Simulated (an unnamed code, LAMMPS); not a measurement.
# A frame of glassy nearly rigid 91GeO2-6Al2O3-3Sc2O3 (mol %) from 2500 K, run at 400 K (102 atoms) in motion, part 3 of 3

How do the atoms of a frame of glassy nearly rigid 91GeO2-6Al2O3-3Sc2O3 (mol %) from 2500 K, run at 400 K (102 atoms) move, and what local order do they keep?

unnamed code; Kohn-Sham DFT, PBE, PAW (set soft_2), plane waves.

The cell: 29 Ge, 4 Al, 2 Sc and 67 O. The starting topology of bonds comes from the classical model. The cell was made at 2500 K but the dynamics is set to 400 K: the trajectory isn't one at 2500 K. Only the Γ point is sampled, in a cell whose shortest periodic width is 12 Å.

So far, density (g/cm³): step 5 (structure statistics late in the run) 3.62.

## Step 6: Single point at the last frame

The last frame is solved again with fuller output, to read the electronic structure of a thermally displaced geometry.

The input, input.yaml:

```yaml
crystal:
  lattice:
    - [11.5695, 0.0, 0.0]
    - [0.0, 11.5695, 0.0]
    - [0.0, 0.0, 11.5695]
  atoms:
    - { symbol: Ge, position: [0.07415, 0.64334, 0.92127] }
    - { symbol: Ge, position: [0.89074, 0.50654, 0.12017] }
    - { symbol: Ge, position: [0.73207, 0.36697, 0.59532] }
    - { symbol: Ge, position: [0.51701, 0.22971, 0.02581] }
    - { symbol: Ge, position: [0.81166, 0.5414, 0.38862] }
    - { symbol: Ge, position: [0.65547, 0.08389, 0.19523] }
    - { symbol: Ge, position: [0.17701, 0.22758, 0.61014] }
    - { symbol: Ge, position: [0.71671, 0.90926, 0.77017] }
    - { symbol: Ge, position: [0.38327, 0.84959, 0.47554] }
    - { symbol: Ge, position: [0.95606, 0.05675, 0.89444] }
    - { symbol: Ge, position: [0.60193, 0.37459, 0.81803] }
    - { symbol: Ge, position: [0.28691, 0.3561, 0.02141] }
    - { symbol: Ge, position: [0.45391, 0.15574, 0.35166] }
    - { symbol: Ge, position: [0.84519, 0.13466, 0.6484] }
    - { symbol: Ge, position: [0.47489, 0.23223, 0.61629] }
    - { symbol: Ge, position: [0.02193, 0.24945, 0.10039] }
    - { symbol: Ge, position: [0.05231, 0.78013, 0.69179] }
    - { symbol: Ge, position: [0.64698, 0.78096, 0.38234] }
    - { symbol: Ge, position: [0.22662, 0.43775, 0.78007] }
    - { symbol: Ge, position: [0.65694, 0.58067, 0.99372] }
    - { symbol: Ge, position: [0.05638, 0.63589, 0.45445] }
    - { symbol: Ge, position: [0.28146, 0.84004, 0.2051] }
    - { symbol: Ge, position: [0.25802, 0.96995, 0.6944] }
    - { symbol: Ge, position: [0.4881, 0.03675, 0.83084] }
    - { symbol: Ge, position: [0.39621, 0.59279, 0.59802] }
    - { symbol: Ge, position: [0.18914, 0.22449, 0.33961] }
    - { symbol: Ge, position: [0.40151, 0.58534, 0.13669] }
    - { symbol: Ge, position: [0.73522, 0.83126, 0.12642] }
    - { symbol: Ge, position: [0.90423, 0.90299, 0.46289] }
    - { symbol: Al, position: [0.99914, 0.84895, 0.24761] }
    - { symbol: Al, position: [0.29328, 0.4942, 0.35236] }
    - { symbol: Al, position: [0.66772, 0.63192, 0.69767] }
    - { symbol: Al, position: [0.16844, 0.88354, 0.01669] }
    - { symbol: Sc, position: [0.55292, 0.42859, 0.39633] }
    - { symbol: Sc, position: [0.91164, 0.14849, 0.36268] }
    - { symbol: O, position: [0.62746, 0.78141, 0.22796] }
    - { symbol: O, position: [0.77525, 0.12394, 0.2739] }
    - { symbol: O, position: [0.88055, 0.83586, 0.16099] }
    - { symbol: O, position: [0.95729, 0.14335, 0.7599] }
    - { symbol: O, position: [0.47805, 0.3021, 0.32004] }
    - { symbol: O, position: [0.98536, 0.75457, 0.38203] }
    - { symbol: O, position: [0.6544, 0.96162, 0.09672] }
    - { symbol: O, position: [0.10455, 0.22234, 0.47271] }
    - { symbol: O, position: [0.72578, 0.31599, 0.74996] }
    - { symbol: O, position: [0.23294, 0.36369, 0.30025] }
    - { symbol: O, position: [0.58229, 0.35498, 0.95861] }
    - { symbol: O, position: [0.17716, 0.73708, 0.9743] }
    - { symbol: O, position: [0.07684, 0.97297, 0.94344] }
    - { symbol: O, position: [0.37703, 0.73332, 0.16909] }
    - { symbol: O, position: [0.28995, 0.88478, 0.35179] }
    - { symbol: O, position: [0.75568, 0.85975, 0.45194] }
    - { symbol: O, position: [0.18756, 0.10267, 0.69697] }
    - { symbol: O, position: [0.1735, 0.59466, 0.36022] }
    - { symbol: O, position: [0.50584, 0.14044, 0.48697] }
    - { symbol: O, position: [0.0659, 0.1924, 0.24562] }
    - { symbol: O, position: [0.12709, 0.36141, 0.6839] }
    - { symbol: O, position: [0.52682, 0.0467, 0.2731] }
    - { symbol: O, position: [0.35024, 0.73259, 0.56566] }
    - { symbol: O, position: [0.18387, 0.85013, 0.74507] }
    - { symbol: O, position: [0.72376, 0.04415, 0.67615] }
    - { symbol: O, position: [0.39025, 0.49422, 0.47997] }
    - { symbol: O, position: [0.11433, 0.67435, 0.59107] }
    - { symbol: O, position: [0.74012, 0.48878, 0.08138] }
    - { symbol: O, position: [0.53391, 0.8421, 0.45903] }
    - { symbol: O, position: [0.62878, 0.22118, 0.12867] }
    - { symbol: O, position: [0.33696, 0.53531, 0.72203] }
    - { symbol: O, position: [0.73828, 0.40338, 0.41577] }
    - { symbol: O, position: [0.97986, 0.97193, 0.34059] }
    - { symbol: O, position: [0.28742, 0.50476, 0.06861] }
    - { symbol: O, position: [0.29462, 0.11784, 0.34104] }
    - { symbol: O, position: [0.47822, 0.33317, 0.74295] }
    - { symbol: O, position: [0.30074, 0.92515, 0.07563] }
    - { symbol: O, position: [0.33274, 0.96172, 0.56065] }
    - { symbol: O, position: [0.33889, 0.99078, 0.82722] }
    - { symbol: O, position: [0.65877, 0.552, 0.84249] }
    - { symbol: O, position: [0.49971, 0.08905, 0.97909] }
    - { symbol: O, position: [0.93471, 0.36575, 0.15374] }
    - { symbol: O, position: [0.51633, 0.56179, 0.04949] }
    [... 18 atom lines left out ...]
    - { symbol: O, position: [0.93648, 0.14406, 0.03263] }
    - { symbol: O, position: [0.71478, 0.73028, 0.00772] }
    - { symbol: O, position: [0.53512, 0.64654, 0.64276] }
    - { symbol: O, position: [0.4167, 0.53724, 0.27731] }
    - { symbol: O, position: [0.95115, 0.86737, 0.60547] }
    - { symbol: O, position: [0.58588, 0.91695, 0.84842] }
kpoints:
  mp_grid: { grid: [1, 1, 1] }
hamiltonian:
  xc: pbe
scf:
  occupations: { method: fermi_dirac, width: 0.215 }
output:
  forces: true
  stress: true
  populations: intrinsic
  dos:
    method: { smearing: { sigma: 0.08 } }
    de: 0.1
    projected: { site_lists: { Al: [Al], Ge: [Ge], O: [O], Sc: [Sc] } }
  eigenvalues: true
  write_density: true
  write_potential: true
  volumetric_format: npy
```

Run with:

```sh
> dft run input.yaml --threads 4 --pin off --max-ram 8192MiB --backend cpu --events-out ev --progress --plain --runs-dir out
```

Numbers of over 12 decimals in the logs are rounded to 6 here.

Output:

```text
[...]
Crystal: 102 atoms, lattice volume = 1548.616 Å³
Basis set: ecut = 420 eV, 30215 PW (Γ), exchange–correlation on 160×160×160 points (8 copies of the dense FFT grid, shifted against one another)
Bands: 545, of which v1, the nominal top of the filled ones, is band 421 counted from 1 (420 counted from 0)
Symmetry: 1 space group operations
[...]
k-points: 1
[...]
SCF iter   1: F=—  HF=-168996.352241 eV  |F-HF|=—  |Δ(HF+E_count)|=         —  Δρ=2.75e-3  dr2=1.20e-1  ethr=1.77e-3  ⟨swp⟩=5.0  Hψ=2181  notcnv=0  defer=6
[...]
SCF iter  10: F=-168996.352230 eV  HF=-168996.352230 eV  |F-HF|=8.88e-9  |Δ(HF+E_count)|=   6.00e-8  Δρ=1.64e-6  dr2=3.90e-8  ethr=1.19e-11  ⟨swp⟩=14.0  Hψ=3452  notcnv=0
SCF 1 converged in 10 iterations: F = -168996.352230 eV  dr2 = 3.90e-8
[...]
WARN: The input density's exchange-correlation potential varies sharply where the density is thin. Do not read a vacuum level from v_tot or v_xc, or from such a field of the output density. On a cell that repeats whose density bears no net charge and no dipole along the vacuum's axis use v_es (v_loc + v_h of the components); [...]
SCF converged after 10 iterations
Free energy (F): -168996.352230 eV
[...]
Internal energy: -168996.192867 eV  (E = F + TS)
E sigma→0 (E₀):  -168996.272549 eV
Entropy (-TS):   -0.159363 eV (-1.562 meV/atom)
Fermi energy:    4.568375 eV
[...]
--- Forces (eV/Å), atoms counted from 1 ---
  atom   1  Ge    -1.01552427    -0.02642976     0.07997632
  atom   2  Ge    -0.31666852     1.00431684     0.33692652
  atom   3  Ge    -0.16521062    -0.43870917    -0.80598692
  atom   4  Ge     0.10863937     1.27818478     1.85583987
  atom   5  Ge     1.03015759    -0.71546769     0.79784369
  atom   6  Ge    -1.01972233    -0.39343725    -1.16702784
  atom   7  Ge     2.15759118     1.91619042     0.23119266
  atom   8  Ge     1.40995458     0.61624090     0.30184268
  atom   9  Ge    -0.53790820    -0.91836946    -0.52595895
  atom  10  Ge    -0.85036975    -1.81352373     0.66631429
  atom  11  Ge     1.01057195     1.13072347    -3.15765588
  atom  12  Ge    -1.31716811     1.58423274     0.48445643
  atom  13  Ge    -1.54278011     0.40364486    -0.51624072
  atom  14  Ge     0.19625727    -0.71362398    -0.26178579
[...]
atom 101  O      0.85750547    -0.35712775     0.95543858
  atom 102  O     -0.45915122     0.48893730    -0.66774878
  max |Σ_I F_I| component: 5.90e-5 eV/Å
--- Stress (GPa, compression-positive) ---
       -2.836678      -1.596931      -1.381245
       -1.596934      -2.525989      -1.308693
       -1.381246      -1.308695      -0.758955
  P = ⅓ Tr σ = -2.0405 GPa (-20.405 kbar)
--- Band table (eV) ---
[...]
--- intrinsic populations: 102 sites ---
  site symbol       q [e]
     0     Ge     12.4381
     1     Ge     12.4675
     2     Ge     12.5066
[...]
101      O      6.7515
  spilling = 0.000000 (of n_electrons = 842.000000)
```

Elapsed: 19 s, on 4 threads of Intel Xeon 6975P-C (Granite Rapids), shared host; peak memory 2.6 GiB; 73 s of CPU time.

The program notes that the exchange-correlation potential is rough where the density is thin.

Read from the output:

```yaml
free_energy: -168996.3522 eV
free_energy_per_atom: -1656.8270 eV/atom
scf_cycles: 10
pressure: -2.041 GPa
r_m_s_force_component: 0.8837 eV/Å
longest_force: 3.503 eV/Å
fermi_energy: 4.568 eV
spacing_of_highest_filled_and_lowest_empty_level: 1.728 eV
levels_partly_filled_by_over_2_per_cent: 1
```

Length of the force by element:

| element | coordination | atoms | mean length of the force (eV/Å) | spread | least | most |
| --- | --- | --- | --- | --- | --- | --- |
| Al | all | 4 | 1.31 | 0.239 | 1.00 | 1.62 |
| Ge | all | 29 | 1.77 | 0.640 | 0.785 | 3.50 |
| O | all | 67 | 1.27 | 0.567 | 0.171 | 2.44 |
| Sc | all | 2 | 0.644 | 0.105 | 0.539 | 0.749 |

Intrinsic-atomic-orbital charges by element:

| element | coordination | atoms | mean charge (e) | spread | least | most |
| --- | --- | --- | --- | --- | --- | --- |
| Al | all | 4 | 1.35 | 0.017 | 1.32 | 1.37 |
| Ge | all | 29 | 1.53 | 0.0321 | 1.45 | 1.60 |
| O | all | 67 | -0.782 | 0.0408 | -0.886 | -0.708 |
| Sc | all | 2 | 1.36 | 0.0119 | 1.35 | 1.37 |

Density of states as counts of states in windows of 1 eV (from the Fermi level), total and the larger projections:

| from (eV) | to (eV) | total | O p | Ge p | Ge s | O s |
| --- | --- | --- | --- | --- | --- | --- |
| -18 | -17 | 35.2 | 0.3 | 4.2 | 0.4 | 28.1 |
| -17 | -16 | 2.1 | 0.0 | 0.2 | 0.0 | 1.7 |
| -16 | -11 | 0.0 | 0.0 | 0.0 | 0.0 | 0.0 |
| -11 | -10 | 9.4 | 5.2 | 0.3 | 3.4 | 0.4 |
| -10 | -9 | 15.6 | 8.7 | 0.7 | 5.0 | 1.0 |
| -9 | -8 | 16.4 | 9.5 | 1.1 | 4.2 | 1.3 |
| -8 | -7 | 14.6 | 9.0 | 1.3 | 2.7 | 1.1 |
| -7 | -6 | 35.4 | 25.7 | 6.9 | 0.7 | 0.7 |
| -6 | -5 | 44.5 | 33.4 | 7.8 | 0.6 | 1.1 |
| -5 | -4 | 46.7 | 37.7 | 5.1 | 0.4 | 1.8 |
| -4 | -3 | 73.6 | 65.9 | 3.3 | 0.3 | 1.8 |
| -3 | -2 | 97.3 | 92.2 | 1.6 | 0.2 | 1.0 |
| -2 | -1 | 47.5 | 45.6 | 0.6 | 0.1 | 0.4 |
| -1 | 0 | 0.9 | 0.9 | 0.0 | 0.0 | 0.0 |
| 0 | 1 | 2.0 | 0.5 | 0.1 | 0.9 | 0.3 |
| 1 | 2 | 4.1 | 1.3 | 0.4 | 1.6 | 0.5 |
| 2 | 3 | 19.7 | 4.8 | 2.0 | 5.6 | 1.8 |
| 3 | 4 | 28.3 | 6.4 | 3.2 | 6.9 | 2.4 |
| 4 | 5 | 19.8 | 5.1 | 3.9 | 5.1 | 1.6 |

The curve was stored every 0.10 eV, coarse against its broadening of 0.08 eV, so these counts are rough.

Between -26 and -18 eV lie 387 more states.

The levels nearest the highest filled one (over half full), pooled over k-points and spins:

| level less the highest filled one (eV) | occupation |
| --- | --- |
| -0.463 | 2.00 |
| -0.388 | 2.00 |
| -0.318 | 2.00 |
| -0.162 | 1.99 |
| -0.135 | 1.99 |
| 0 | 1.98 |
| 1.73 | 0.064 |
| 2.76 | 0.001 |
| 2.95 | 0 |
| 3.06 | 0 |
| 3.29 | 0 |
| 3.32 | 0 |

Electrostatic potential energy in the ab plane at fractional z = 0.352, with atoms of Ge and Al and Sc and O within 0.2 Å of it. With pseudopotentials it is smooth inside the atoms' cores, unlike the true potential.

Ten even steps from '0' (-35 eV) to '9' (10 eV), each cell a mean:
```
069999999999999999999999999998610
489999996347999999999999999988742
889999982003899999998888999988888
889999995226899999875456899998888
689999999889999999851013789999875
169999999999999999741013789999840
379999999999999999874346899999963
888999999999999999988888999999999
888863379999999999999877888789999
888830028888999999999977753357899
999973256556889999889998620026899
999999865775688887778898731136899
999999865665688863236888875578999
999999986556888751014788888899999
999999866889999864236899889999999
999999855899998546778999999999999
999876567999996105899999999999999
998741014799987447999999999988788
888720003789864357899999999864457
788752124567620014899999998730004
789887663003620014899999998620003
899999994004753347899999999752136
899999999779988889999999999987778
489999999999999999999999999998842
```
Columns run along a (11.6 Å; values clipped at the 3rd and 97th percentile), rows up along b (11.6 Å). Atoms in or near the plane, at fractional coordinates: Ge at (0.45, 0.16), Ge at (0.19, 0.22), Al at (0.29, 0.49), Sc at (0.91, 0.15), O at (0.29, 0.88), O at (0.17, 0.59), O at (0.98, 0.97), O at (0.29, 0.12).

Valence density in the ab plane at fractional z = 0.352, with atoms of Ge and Al and Sc and O within 0.2 Å of it. It is the smooth field of the valence electrons, not physical close to the nuclei.

Ten steps, logarithmic in the rise over the least value, from '0' (0 e/Å³) to '9' (29 e/Å³), each cell a mean:
```
631000001111000000000000000001356
421000013543100000000000000001245
110000025664200000000000000000112
110000014553100000012221110000011
321000001221000000125752100000123
531000000000000000025763100000245
421000000000000000012321000000135
111011110000000000001122100000011
001135531000000000001233211000000
001246642100011000001232223321110
000135532001122100000111136642110
000011211001121101100000135531100
000000010000111113431001122110000
000000122110000025552112221100000
000001233210001123431012221000000
000001233210012443210001110000000
000011222100013554200000000000000
000125752100013443100000000000000
001137983110113331000000000012321
100124643332248962000000011136653
100001124664248962100000112246663
000000014664223432100000111124542
100000002332100112110000000001122
420000000000000011100000000001245
```
Columns run along a (11.6 Å), rows up along b (11.6 Å). Atoms in or near the plane, at fractional coordinates: Ge at (0.45, 0.16), Ge at (0.19, 0.22), Al at (0.29, 0.49), Sc at (0.91, 0.15), O at (0.29, 0.88), O at (0.17, 0.59), O at (0.98, 0.97), O at (0.29, 0.12).

Mean intrinsic-atomic-orbital charges: Al +1.35, Ge +1.53, O -0.78, Sc +1.36 e. The largest share in the top eV of filled states is O p (97 % of the projected weight), and in the lowest eV of empty states Ge s (45 % of the projected weight).

Local excerpt of 14 atoms (numbers count through the whole input) about Sc35, one of the 2 Sc atoms; x, y, z are measured from there.

| atom | x | y | z | distance (Å) | intrinsic-atomic-orbital charge (e) | Fx | Fy | Fz (eV/Å) |
| --- | --- | --- | --- | --- | --- | --- | --- | --- |
| Sc35 | 0.00 | 0.00 | 0.00 | 0.00 | 1.37 | 0.36 | 0.00 | -0.40 |
| O37 | -1.58 | -0.28 | -1.03 | 1.90 | -0.73 | 1.40 | -0.10 | 0.98 |
| O82 | -0.27 | -0.99 | 1.70 | 1.99 | -0.73 | 0.02 | -0.53 | 0.49 |
| O68 | 0.79 | -2.04 | -0.26 | 2.20 | -0.81 | -0.47 | 0.13 | 0.20 |
| O55 | 1.78 | 0.51 | -1.35 | 2.30 | -0.80 | -1.04 | -0.45 | 0.02 |
| O43 | 2.23 | 0.85 | 1.27 | 2.71 | -0.80 | -0.37 | -0.41 | -0.01 |
| O81 | -0.67 | 1.41 | 2.32 | 2.79 | -0.73 | -0.87 | -0.88 | 0.81 |
| Ge29 | -0.09 | -2.84 | 1.16 | 3.07 | 1.50 | 0.16 | -0.47 | 0.80 |
| Ge26 | 3.21 | 0.88 | -0.27 | 3.34 | 1.53 | 0.58 | 1.51 | -0.24 |
| Ge14 | -0.77 | -0.16 | 3.31 | 3.40 | 1.48 | 0.20 | -0.71 | -0.26 |
| Ge16 | 1.28 | 1.17 | -3.03 | 3.49 | 1.56 | -0.17 | 0.44 | 1.20 |
| O77 | 0.27 | 2.51 | -2.42 | 3.50 | -0.80 | 0.19 | -0.86 | -0.15 |
| Ge6 | -2.96 | -0.75 | -1.94 | 3.62 | 1.52 | -1.02 | -0.39 | -1.17 |
| O67 | -2.01 | 2.95 | 0.61 | 3.62 | -0.78 | 0.31 | 1.02 | -0.70 |

## Step 7: Results

```json
{
 "mean temperature, second half": "787.7 K",
 "temperature swing, second half": "138.1 K",
 "slope of the conserved energy against time, by least squares": "-1.223 meV/atom/ps",
 "free energy per atom": "-1656.8270 eV/atom",
 "pressure": "-2.041 GPa",
 "r.m.s. force component": "0.8837 eV/Å",
 "spacing of highest filled and lowest empty level": "1.728 eV",
 "wall time of the 3 DFT runs": "33 min"
}
```

Over the second half of 240 fs the temperature averages 788 K, falling from about 967 to 615 K (means over the first and last quarter of that half). The conserved energy stays within 0.70 meV/atom, peak to peak. The mean temperature of 788 K lies well off the 400 K of the input, so the thermostat hasn't yet brought the run to equilibrium. The run spans 0.24 ps, too short for its means to be equilibrium values. The highest filled and lowest empty levels lie 1.73 eV apart (at Γ alone), but 1 level is partly filled, by over 2 %, under the smearing.

**Limits.** The pressure of -2.0 GPa is that of one thermal frame at a volume set beforehand, without the kinetic term.

[Logs are printed without paths, hosts, clocks, repeated set-up lines and the standing remarks that a program may print on its own settings, such as how far it seeks lower states.]

[Hosts, paths, dates, database ids (printed as entryN), source tags and the programs' standing remarks are cut or masked in the printed files.]
